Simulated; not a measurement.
```json
{"subject": "LaSb (model cell, started as wurtzite): the cell at rest", "lattice_ang": [[5.4829, 0.0, 0.0], [-2.7415, 4.7483, 0.0], [0.0, 0.0, 6.3975]], "atoms": [["La", 0.3333, 0.6667, 0.9375], ["La", 0.6667, 0.3333, 0.4375], ["Sb", 0.3333, 0.6667, 0.4375], ["Sb", 0.6667, 0.3333, 0.9375]], "method": "DFT PBEsol, scalar-relativistic, plane waves, PAW", "program": "unnamed code", "settings_of_one_run": "cutoff 420 eV, 10×10×6 k-mesh, Methfessel-Paxton occupations, smearing width 0.15 eV", "cost": "4 runs, 80 s in all on 4 threads of Arm Neoverse V1, shared host (the runs of this entry)", "notes": "The structure was built from a prototype and need not be the compound’s stable phase. The relaxed cell left the space group of the starting entry, even within 0.1 Å, so it may not be the phase that the entry, or a measurement on it, describes. Spin-orbit coupling is left out, which can matter for the heavy elements here. The starting cell was built on a prototype and not taken from a measurement, so the phase need not exist.", "results": {"space_group_after_relaxation_within_0p01_a": "P6_3/mmc", "lattice_constant_a": "5.483 Å", "lattice_constant_b": "5.483 Å", "lattice_constant_c": "6.398 Å", "volume_per_atom": "41.6 Å³"}}
```

[Logs are printed without paths, hosts, clocks, repeated set-up lines and the standing remarks that a program may print on its own settings, such as how far it seeks lower states.]

[Hosts, paths, dates, database ids (printed as entryN), source tags and the programs' standing remarks are cut or masked in the printed files.]
